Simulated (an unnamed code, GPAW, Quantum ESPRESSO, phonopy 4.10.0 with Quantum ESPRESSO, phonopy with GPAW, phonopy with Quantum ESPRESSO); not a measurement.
# Ca2Ir (Fm-3m): frozen phonons in the unit cell

Aim: the zone-centre modes of Ca2Ir (Fm-3m) from the forces on displaced atoms, in more than one program.

Calculated with Quantum ESPRESSO 7.5; DFT LDA, scalar-relativistic, plane waves, JTH PAW pseudopotentials (first level).

The structure was built from a prototype and need not be the compound's stable phase.

## Step 1: The structure

The structure is cubic, space group Fm-3m (No. 225). Conventional cell: a = 6.755 Å, b = 6.755 Å, c = 6.755 Å, α = 90.00°, β = 90.00°, γ = 90.00°. Ca has 4 Ir at 2.93 Å nearest. Ir has 8 Ca at 2.93 Å nearest. Farther neighbours are not listed.

## Step 2: A probe with smearing

A cheap run with smearing and empty bands tells whether the crystal has a gap, which sets the smearing width and the k meshes later on.

This step: DFT LDA, scalar-relativistic, plane waves, PAW; PAW set soft_1 (unnamed code).

The input, input.yaml:

```yaml
crystal:
  lattice:
    - [0.0, 3.37757, 3.37757]
    - [3.37757, 0.0, 3.37757]
    - [3.37757, 3.37757, 0.0]
  atoms:
    - { symbol: Ca, position: [0.75, 0.75, 0.75] }
    - { symbol: Ca, position: [0.25, 0.25, 0.25] }
    - { symbol: Ir, position: [0.0, 0.0, 0.0] }
kpoints:
  mp_grid: { grid: [6, 6, 6] }
hamiltonian:
  xc: lda
  pseudopotentials: { kind: paw, paw: { folder: soft_1 }, xc_functional: pbe }
scf:
  occupations: { method: gaussian, width: 0.1 }
output:
  forces: true
  stress: true
  eigenvalues: true
```

Started as:

```bash
$ dft run input.yaml --threads 4 --pin off --max-ram 9216MiB --backend cpu --events-out ev --progress --plain --runs-dir out
```

Numbers of over 12 decimals in the logs are rounded to 6 here.

Log:

```text
Engine: dft, aarch64-unknown-linux-gnu
Pseudopotentials: kind: paw
Pseudopotential: Ca, paw, valence charge 10, recommended cutoff 420 eV (normal), soft_1/Ca.paw
Pseudopotential: Ir, paw, valence charge 17, recommended cutoff 420 eV (normal), soft_1/Ir.paw
Functional definition: SPW92
  exchange = slater_x
  correlation = pw_c
Crystal: 3 atoms, lattice volume = 77.062 Å³
Basis set: ecut = 420 eV, 1459 PW (Γ)
Bands: 23, of which v1, the nominal top of the filled ones, is band 19 counted from 1 (18 counted from 0)
Symmetry: 48 space group operations
Space group: Fm-3m (ITA 225), of the structure as read, at distance tolerance 4.3e-5 Å
k-points: 16 of 216
Non-local potential: Ca, projectors of the file, l = 0: 3, l = 1: 2, l = 2: 2
Non-local potential: Ir, projectors of the file, l = 0: 3, l = 1: 2, l = 2: 2, l = 3: 1
PAW form: soft (Blöchl's): semilocal exchange-correlation on the pseudo side does not see the compensation charge
[...]
E_core_change = 0.978015  (= ΣΔE_core)
  E_smearing   = -0.012202  (= −TS)
  E_closure    = -0.000000  (closes the sum)
  Σ components = -15210.435944   (vs F -15210.435944, Δ=0.00e0)
--- Forces (eV/Å), atoms counted from 1 ---
  atom   1  Ca     0.00000000     0.00000000     0.00000000
  atom   2  Ca     0.00000000    -0.00000000     0.00000000
  atom   3  Ir    -0.00000000     0.00000000     0.00000000
  max |Σ_I F_I| component: 4.34e-18 eV/Å
--- Stress (GPa, compression-positive) ---
       -2.112370      -0.000000       0.000000
       -0.000000      -2.112370       0.000000
       -0.000000       0.000000      -2.112370
  P = ⅓ Tr σ = -2.1124 GPa (-21.124 kbar)
--- Band table (eV; the first three rows and the last of 16) ---
  k-point 0: bands = [... 15 lower, 7.9416, 7.9416, 7.9416, 10.2995, 10.2995, 10.2995, 12.7676, 12.7676]
  k-point 1: bands = [... 15 lower, 7.8618, 7.9243, 7.9243, 9.8481, 10.5059, 10.5059, 12.7651, 12.7651]
  k-point 2: bands = [... 15 lower, 7.7517, 7.9034, 7.9034, 8.9056, 10.9724, 10.9724, 12.8706, 12.8706]
  k-point 15: bands = [... 15 lower, 7.5653, 7.9564, 8.1296, 9.2310, 10.7532, 11.2574, 12.0119, 12.3221]
[key lines of the parts left out:]
SCF converged after 9 iterations
Free energy (F): -15210.435944 eV
Fermi energy:    9.244548 eV
```

Wall time 0.59 s (4 threads of Arm Neoverse V2, shared host); peak memory 0.32 GiB.

Numbers from this step:

```
pressure          : -2.112 GPa
volume per atom   : 25.69 Å³
gap on the k-mesh : 0 eV
```

No gap opens on this mesh, so smearing is kept; the start stands at -2.1 GPa.

## Step 3: The level's own cell, Quantum ESPRESSO LDA

A level has its own equilibrium cell, which is sought here; levels that aren't relaxed below take the first one's cell. Plane waves with JTH PAW potentials: the basis doesn't move with the atoms and converges with the cutoff.

This step: DFT LDA, scalar-relativistic, plane waves, JTH PAW pseudopotentials (Quantum ESPRESSO 7.5).

The input, relax.py:

```python
import os
import numpy as np
from ase.io import read, write
from ase.calculators.espresso import Espresso, EspressoProfile
from ase.constraints import FixSymmetry
from ase.optimize import BFGS
from ase.filters import FrechetCellFilter

def calculator(label):
    return Espresso(profile=EspressoProfile(command='mpirun -n 4 pw.x -nk 4', pseudo_dir=os.path.abspath('pseudo')), directory=label,
                    pseudopotentials={'Ca': 'Ca.upf', 'Ir': 'Ir.upf'}, kpts=(12, 12, 12),
                    input_data=dict(ecutwfc=54.0, ecutrho=270.0, occupations='smearing', smearing='fd', degauss=0.00735, conv_thr=1e-10,
                                    mixing_beta=0.7, electron_maxstep=200, tprnfor=True, tstress=True))

atoms = read('POSCAR')
atoms.set_constraint(FixSymmetry(atoms, symprec=1e-3))
atoms.calc = calculator('relax')
opt = BFGS(FrechetCellFilter(atoms), trajectory='relax.traj')
if not opt.run(fmax=0.002, steps=80):
    raise RuntimeError('relaxation not converged')
print('cell', atoms.cell.cellpar().round(4), 'volume per atom', round(atoms.get_volume() / len(atoms), 4))
```

The input, POSCAR:

```
Ca Ir
 1.0000000000000000
     0.0000000000000000    3.3775700000000000    3.3775700000000000
     3.3775700000000000    0.0000000000000000    3.3775700000000000
     3.3775700000000000    3.3775700000000000    0.0000000000000000
 Ca  Ir 
   2   1
Direct
  0.7500000000000001  0.7500000000000001  0.7499999999999999
  0.2500000000000000  0.2500000000000000  0.2500000000000000
  0.0000000000000000  0.0000000000000000 -0.0000000000000000
```

Started as:

```bash
$ python relax.py
```

Log:

```text
[clock times left out]
Step          Energy          fmax
BFGS:    0   -14430.742786        0.346608
BFGS:    1   -14430.747509        0.305022
BFGS:    2   -14430.763052        0.008758
BFGS:    3   -14430.763083        0.000997
cell [ 4.7129  4.7129  4.7129 60.     60.     60.    ] volume per atom 24.6739
```

Step by step:

```tsv
step	energy less that of the first step (eV)	volume (Å³)
1	0.0000	77.06
2	-0.0047	76.68
3	-0.0203	73.95
4	-0.0203	74.02
```

```tsv
conventional cell, symmetrised	before	after	change
a (Å)	6.755	6.665	-1.3 %
b (Å)	6.755	6.665	-1.3 %
c (Å)	6.755	6.665	-1.3 %
volume (Å³/atom)	25.69	24.67	-3.9 %
```

Final coordinates:

```cif
data_structure
_symmetry_space_group_name_H-M 'P 1'
_symmetry_Int_Tables_number 1
_cell_length_a 4.7129
_cell_length_b 4.7129
_cell_length_c 4.7129
_cell_angle_alpha 60.000
_cell_angle_beta 60.000
_cell_angle_gamma 60.000
_cell_volume 74.02
loop_
_atom_site_label
_atom_site_type_symbol
_atom_site_fract_x
_atom_site_fract_y
_atom_site_fract_z
_atom_site_occupancy
Ca1 Ca 0.75000 0.75000 0.75000 1
Ca2 Ca 0.25000 0.25000 0.25000 1
Ir3 Ir 0.00000 0.00000 0.00000 1
```

Worked out from the results:

```yaml
volume_per_atom: 24.67 Å³
```

The cutoff is raised for this step, since the stress converges more slowly than the forces and a low one would shrink the cell.

## Step 4: Displaced cells, Quantum ESPRESSO LDA (own cell)

At the zone centre all cells move alike, so single atoms of the unit cell are moved, by 0.02 Å along the few directions that symmetry leaves unlike.

The input, forces.py:

```python
import os
import numpy as np
from ase.io import read, write
from ase.calculators.espresso import Espresso, EspressoProfile
from glob import glob

def calculator(label):
    return Espresso(profile=EspressoProfile(command='mpirun -n 4 pw.x -nk 4', pseudo_dir=os.path.abspath('pseudo')), directory=label,
                    pseudopotentials={'Ca': 'Ca.upf', 'Ir': 'Ir.upf'}, kpts=(12, 12, 12),
                    input_data=dict(ecutwfc=40.0, ecutrho=200.0, occupations='smearing', smearing='fd', degauss=0.00735, conv_thr=1e-10,
                                    mixing_beta=0.7, electron_maxstep=200, tprnfor=True, tstress=False))

forces = []
for name in sorted(glob('POSCAR-*')):
    atoms = read(name, format='vasp')
    atoms.calc = calculator(name.replace('POSCAR', 'disp'))
    forces.append(atoms.get_forces())
    print(name, 'energy', round(atoms.get_potential_energy(), 6), 'eV  largest force', round(float(abs(forces[-1]).max()), 5), 'eV/A', flush=True)
np.save('forces.npy', np.array(forces))
```

The input, POSCAR:

```
Ca Ir
 1.0000000000000000
     0.0000000000000000    3.3325494999999981    3.3325494999999972
     3.3325494999999985    0.0000000000000000    3.3325494999999972
     3.3325494999999985    3.3325494999999981    0.0000000000000000
 Ca  Ir 
   2   1
Direct
  0.7500000000000000  0.7500000000000000  0.7500000000000000
  0.2500000000000000  0.2500000000000000  0.2500000000000000
  0.0000000000000000  0.0000000000000000 -0.0000000000000000
```

The input, displace.py:

```python
import phonopy
from phonopy.interface.calculator import read_crystal_structure, write_supercells_with_displacements

cell, info = read_crystal_structure('POSCAR', interface_mode='vasp')
ph = phonopy.Phonopy(cell, supercell_matrix=[1, 1, 1], primitive_matrix='P')
ph.generate_displacements(distance=0.02)
write_supercells_with_displacements('vasp', ph.supercell, ph.supercells_with_displacements)
ph.save('phonopy_disp.yaml')
print(len(ph.supercells_with_displacements), 'displaced supercells of', len(ph.supercell), 'atoms')
```

Started as:

```bash
$ python displace.py
$ python forces.py
```

Log:

```text
POSCAR-001 energy -14430.754055 eV  largest force 0.06603 eV/A
POSCAR-002 energy -14430.75403 eV  largest force 0.06772 eV/A
```

The largest force component is 0.068 eV/Å. The forces are taken at 40 Ry, well under the cutoff of the relaxation, so they carry a larger basis error.

## Step 5: From forces to phonons, Quantum ESPRESSO LDA (own cell)

Forces over shifts give the constants, symmetry fills in the rest, and the drift of the forces is removed so that the acoustic modes vanish at Γ.

The input, phonons.py:

```python
import numpy as np
import phonopy

ph = phonopy.load('phonopy_disp.yaml', produce_fc=False, is_nac=False)
f = np.load('forces.npy')
ph.forces = f - f.mean(axis=1, keepdims=True)
ph.produce_force_constants()
ph.symmetrize_force_constants()
ph.run_qpoints([[0, 0, 0]])
print('THz', np.round(ph.qpoints.frequencies[0], 3))
ph.set_irreps([0, 0, 0], degeneracy_tolerance=0.05)
ph.show_irreps()
```

Started as:

```bash
$ python phonons.py
```

Log:

```text
THz [-0.     0.     0.     4.55   4.55   4.55   6.505  6.505  6.505]

-------------------------------
  Irreducible representations
-------------------------------
q-point: [0. 0. 0.]
Point group: m-3m
Point group at q-point: m-3m

Original rotation matrices:

     1         2         3         4         5         6
 --------  --------  --------  --------  --------  --------
  1  0  0  -1  0  0   1  1  1  -1 -1 -1   0  1  0   0 -1  0
  0  1  0   0 -1  0   0  0 -1   0  0  1   1  0  0  -1  0  0
  0  0  1   0  0 -1  -1  0  0   1  0  0  -1 -1 -1   1  1  1

     7         8         9        10        11        12
 --------  --------  --------  --------  --------  --------
  0  0 -1   0  0  1  -1 -1 -1   1  1  1   0 -1  0   0  1  0
  1  1  1  -1 -1 -1   0  0  1   0  0 -1  -1  0  0   1  0  0
  0 -1  0   0  1  0   0  1  0   0 -1  0   0  0 -1   0  0  1

    13        14        15        16        17        18
 --------  --------  --------  --------  --------  --------
  0  0  1   0  0 -1  -1  0  0   1  0  0   0  0  1   0  0 -1
 -1 -1 -1   1  1  1   0 -1  0   0  1  0   1  0  0  -1  0  0
  1  0  0  -1  0  0   1  1  1  -1 -1 -1   0  1  0   0 -1  0

    19        20        21        22        23        24
 --------  --------  --------  --------  --------  --------
 -1  0  0   1  0  0  -1 -1 -1   1  1  1   0 -1  0   0  1  0
  1  1  1  -1 -1 -1   0  1  0   0 -1  0   0  0 -1   0  0  1
  0  0 -1   0  0  1   1  0  0  -1  0  0   1  1  1  -1 -1 -1

    25        26        27        28        29        30
 --------  --------  --------  --------  --------  --------
  0  1  0   0 -1  0   0  0 -1   0  0  1   1  0  0  -1  0  0
 -1 -1 -1   1  1  1   0 -1  0   0  1  0   0  0  1   0  0 -1
  0  0  1   0  0 -1  -1  0  0   1  0  0  -1 -1 -1   1  1  1

    31        32        33        34        35        36
 --------  --------  --------  --------  --------  --------
  1  1  1  -1 -1 -1   0  1  0   0 -1  0   0  0 -1   0  0  1
[...]
37        38        39        40        41        42
 --------  --------  --------  --------  --------  --------
[...]
43        44        45        46        47        48
 --------  --------  --------  --------  --------  --------
[...]
Transformation matrix:

 0.000  0.500  0.500
 0.500  0.000  0.500
 0.500  0.500  0.000

Rotation matrices after transformation matrix:

     E         i        C4        S4       C4^2       sgh
 --------  --------  --------  --------  --------  --------
[...]
C4        S4       C4^2       sgh       C2        sgd
 --------  --------  --------  --------  --------  --------
[...]
C4^2       sgh       C2        sgd       C3        S6
 --------  --------  --------  --------  --------  --------
[...]
C2        sgd       C3        S6        C4        S4
 --------  --------  --------  --------  --------  --------
[...]
C3        S6        C2        sgd       C3        S6
 --------  --------  --------  --------  --------  --------
[...]
C4        S4        C3        S6        C4        S4
 --------  --------  --------  --------  --------  --------
[...]
0  1  0   0 -1  0   0  0  1   0  0 -1   0  0  1   0  0 -1
  1  0  0  -1  0  0   1  0  0  -1  0  0   0 -1  0   0  1  0

    C3        S6        C2        sgd       C3        S6
 --------  --------  --------  --------  --------  --------
  0 -1  0   0  1  0  -1  0  0   1  0  0   0 -1  0   0  1  0
  0  0  1   0  0 -1   0  0  1   0  0 -1   0  0 -1   0  0  1
 -1  0  0   1  0  0   0  1  0   0 -1  0   1  0  0  -1  0  0

    C2        sgd       C3        S6        C4        S4
 --------  --------  --------  --------  --------  --------
 -1  0  0   1  0  0   0  1  0   0 -1  0   1  0  0  -1  0  0
  0  0 -1   0  0  1   0  0 -1   0  0  1   0  0 -1   0  0  1
  0 -1  0   0  1  0  -1  0  0   1  0  0   0  1  0   0 -1  0

Character table:

  1 (  -0.000): T1u
    ( 3,   0.0) ( 3, 180.0) ( 1,   0.0) ( 1, 180.0) ( 1, 180.0) ( 1,   0.0)
    ( 1,   0.0) ( 1, 180.0) ( 1, 180.0) ( 1,   0.0) ( 1, 180.0) ( 1,   0.0)
    ( 1, 180.0) ( 1,   0.0) ( 1, 180.0) ( 1,   0.0) ( 0,   0.0) ( 0,   0.0)
    ( 1, 180.0) ( 1,   0.0) ( 0,   0.0) ( 0,   0.0) ( 1,   0.0) ( 1, 180.0)
    ( 0,   0.0) ( 0,   0.0) ( 1, 180.0) ( 1,   0.0) ( 0,   0.0) ( 0,   0.0)
    ( 1,   0.0) ( 1, 180.0) ( 0,   0.0) ( 0,   0.0) ( 1,   0.0) ( 1, 180.0)
    ( 0,   0.0) ( 0,   0.0) ( 1, 180.0) ( 1,   0.0) ( 0,   0.0) ( 0,   0.0)
    ( 1, 180.0) ( 1,   0.0) ( 0,   0.0) ( 0,   0.0) ( 1,   0.0) ( 1, 180.0)

  4 (   4.550): T1u
    ( 3,   0.0) ( 3, 180.0) ( 1,   0.0) ( 1, 180.0) ( 1, 180.0) ( 1,   0.0)
    ( 1,   0.0) ( 1, 180.0) ( 1, 180.0) ( 1,   0.0) ( 1, 180.0) ( 1,   0.0)
    ( 1, 180.0) ( 1,   0.0) ( 1, 180.0) ( 1,   0.0) ( 0,   0.0) ( 0,   0.0)
    ( 1, 180.0) ( 1,   0.0) ( 0,   0.0) ( 0,   0.0) ( 1,   0.0) ( 1, 180.0)
    ( 0,   0.0) ( 0,   0.0) ( 1, 180.0) ( 1,   0.0) ( 0,   0.0) ( 0,   0.0)
    ( 1,   0.0) ( 1, 180.0) ( 0,   0.0) ( 0,   0.0) ( 1,   0.0) ( 1, 180.0)
    ( 0,   0.0) ( 0,   0.0) ( 1, 180.0) ( 1,   0.0) ( 0,   0.0) ( 0,   0.0)
    ( 1, 180.0) ( 1,   0.0) ( 0,   0.0) ( 0,   0.0) ( 1,   0.0) ( 1, 180.0)

  7 (   6.505): T2g
    ( 3,   0.0) ( 3,   0.0) ( 1, 180.0) ( 1, 180.0) ( 1, 180.0) ( 1, 180.0)
    ( 1, 180.0) ( 1, 180.0) ( 1, 180.0) ( 1, 180.0) ( 1,   0.0) ( 1,   0.0)
    ( 1, 180.0) ( 1, 180.0) ( 1,   0.0) ( 1,   0.0) ( 0,   0.0) ( 0,   0.0)
    ( 1,   0.0) ( 1,   0.0) ( 0,   0.0) ( 0,   0.0) ( 1, 180.0) ( 1, 180.0)
    ( 0,   0.0) ( 0,   0.0) ( 1,   0.0) ( 1,   0.0) ( 0,   0.0) ( 0,   0.0)
    ( 1, 180.0) ( 1, 180.0) ( 0,   0.0) ( 0,   0.0) ( 1, 180.0) ( 1, 180.0)
    ( 0,   0.0) ( 0,   0.0) ( 1,   0.0) ( 1,   0.0) ( 0,   0.0) ( 0,   0.0)
    ( 1,   0.0) ( 1,   0.0) ( 0,   0.0) ( 0,   0.0) ( 1, 180.0) ( 1, 180.0)
```

Worked out from the results:

| Item | Value |
| --- | --- |
| highest optical zone-centre mode (no LO-TO term) | 217 cm⁻¹ |
| lowest optical zone-centre mode | 151.8 cm⁻¹ |

No LO-TO term; unit eigenvectors of the mass-weighted matrix. The modes at Γ (shares of kinetic energy by element, %):

```tsv
mode	frequency (cm⁻¹)	symmetry	Ca %	Ir %
1	0.0	T1u	29	71
2	0.0	T1u	29	71
3	0.0	T1u	29	71
4	151.8	T1u	71	29
5	151.8	T1u	71	29
6	151.8	T1u	71	29
7	217.0	T2g	100	0
8	217.0	T2g	100	0
9	217.0	T2g	100	0
```

Displacements in mode 5 (151.8 cm⁻¹), the largest set to 1:
```
Ca1  1.00 -0.25 -0.05
Ca2  1.00 -0.25 -0.05
Ir3 -0.42  0.10  0.02
```

Displacements in mode 7 (217.0 cm⁻¹), the largest set to 1:
```
Ca1  0.00  0.07 -1.00
Ca2  0.00 -0.07  1.00
Ir3  0.00  0.00  0.00
```

The lowest optical mode at Γ lies at 152 cm⁻¹.

## Step 6: Relaxing the cell, GPAW LDA

A level has its own equilibrium cell, which is sought here; levels that aren't relaxed below take the first one's cell. Plane waves don't move with the atoms and converge with the cutoff; the PAW setups add fixed atomic parts.

This step: DFT LDA, scalar-relativistic, plane waves, GPAW PAW setups (GPAW 26.7.0).

The input, relax.py:

```python
import os
import numpy as np
from ase.io import read, write
from gpaw import GPAW, PW, FermiDirac
from ase.constraints import FixSymmetry
from ase.optimize import BFGS
from ase.filters import FrechetCellFilter

def calculator(label):
    return GPAW(mode=PW(650), xc='LDA', kpts={'size': (12, 12, 12), 'gamma': True}, occupations=FermiDirac(0.1),
                convergence={'forces': 1e-4, 'density': 1e-7}, maxiter=200, txt=label + '.txt')

atoms = read('POSCAR')
atoms.set_constraint(FixSymmetry(atoms, symprec=1e-3))
atoms.calc = calculator('relax')
opt = BFGS(FrechetCellFilter(atoms), trajectory='relax.traj')
if not opt.run(fmax=0.002, steps=80):
    raise RuntimeError('relaxation not converged')
print('cell', atoms.cell.cellpar().round(4), 'volume per atom', round(atoms.get_volume() / len(atoms), 4))
```

POSCAR is that of step 4.

Started as:

```bash
$ mpirun -n 4 gpaw python relax.py
```

Log:

```text
[clock times left out]
Step          Energy          fmax
BFGS:    0      -16.140773        0.093583
BFGS:    1      -16.141152        0.081421
BFGS:    2      -16.142440        0.000819
cell [ 4.7291  4.7291  4.7291 60.     60.     60.    ] volume per atom 24.9291
cell [ 4.7291  4.7291  4.7291 60.     60.     60.    ] volume per atom 24.9291
cell [ 4.7291  4.7291  4.7291 60.     60.     60.    ] volume per atom 24.9291
cell [ 4.7291  4.7291  4.7291 60.     60.     60.    ] volume per atom 24.9291
```

Step by step:

```tsv
step	energy less that of the first step (eV)	volume (Å³)
1	0.0000	74.02
2	-0.0004	74.12
3	-0.0017	74.79
```

```tsv
conventional cell, symmetrised	before	after	change
a (Å)	6.665	6.688	+0.3 %
b (Å)	6.665	6.688	+0.3 %
c (Å)	6.665	6.688	+0.3 %
volume (Å³/atom)	24.67	24.93	+1.0 %
```

The relaxed structure:

```
Ca Ir
1.0
     0.00000    3.34400    3.34400
     3.34400    0.00000    3.34400
     3.34400    3.34400    0.00000
Ca Ir
2 1
Direct
  0.75000 0.75000 0.75000
  0.25000 0.25000 0.25000
  0.00000 0.00000 0.00000
```

Numbers from this step:

```yaml
volume_per_atom: 24.93 Å³
```

Its volume is 1.0 % above that of the first level. The cutoff is raised for this step, since the stress converges more slowly than the forces and a low one would shrink the cell.

## Step 7: Displaced cells, GPAW LDA (own cell)

The input, forces.py:

```python
import os
import numpy as np
from ase.io import read, write
from gpaw import GPAW, PW, FermiDirac
from glob import glob
from ase.parallel import parprint, world

def calculator(label):
    return GPAW(mode=PW(500), xc='LDA', kpts={'size': (12, 12, 12), 'gamma': True}, occupations=FermiDirac(0.1),
                convergence={'forces': 1e-4, 'density': 1e-7}, maxiter=200, txt=label + '.txt')

forces = []
for name in sorted(glob('POSCAR-*')):
    atoms = read(name, format='vasp')
    atoms.calc = calculator(name.replace('POSCAR', 'disp'))
    forces.append(atoms.get_forces())
    parprint(name, 'energy', round(atoms.get_potential_energy(), 6), 'eV  largest force', round(float(abs(forces[-1]).max()), 5), 'eV/A', flush=True)
if world.rank == 0:
    np.save('forces.npy', np.array(forces))
```

The input, POSCAR:

```
Ca Ir
 1.0000000000000000
     0.0000000000000000    3.3439965999999983    3.3439965999999992
     3.3439965999999997    0.0000000000000000    3.3439965999999992
     3.3439965999999997    3.3439965999999988    0.0000000000000000
 Ca  Ir 
   2   1
Direct
  0.7500000000000000  0.7500000000000002  0.7499999999999997
  0.2500000000000000  0.2500000000000000  0.2500000000000000
  0.0000000000000000  0.0000000000000000  0.0000000000000000
```

displace.py is that of step 4.

Started as:

```bash
$ python displace.py
$ mpirun -n 4 gpaw python forces.py
```

Log:

```text
POSCAR-001 energy -16.08585 eV  largest force 0.06555 eV/A
POSCAR-002 energy -16.085829 eV  largest force 0.06665 eV/A
```

Worked out from the results:

* net force left over, by displaced cell: 0, 0 eV/Å

The largest force component is 0.067 eV/Å.

[end of part 1 of 2]

[Host names and launcher messages were left out of these logs when they were recorded.]

[Logs are printed without paths, hosts, clocks, repeated set-up lines and the standing remarks that a program may print on its own settings, such as how far it seeks lower states.]

[Hosts, paths, dates, database ids (printed as entryN), source tags and the programs' standing remarks are cut or masked in the printed files.]
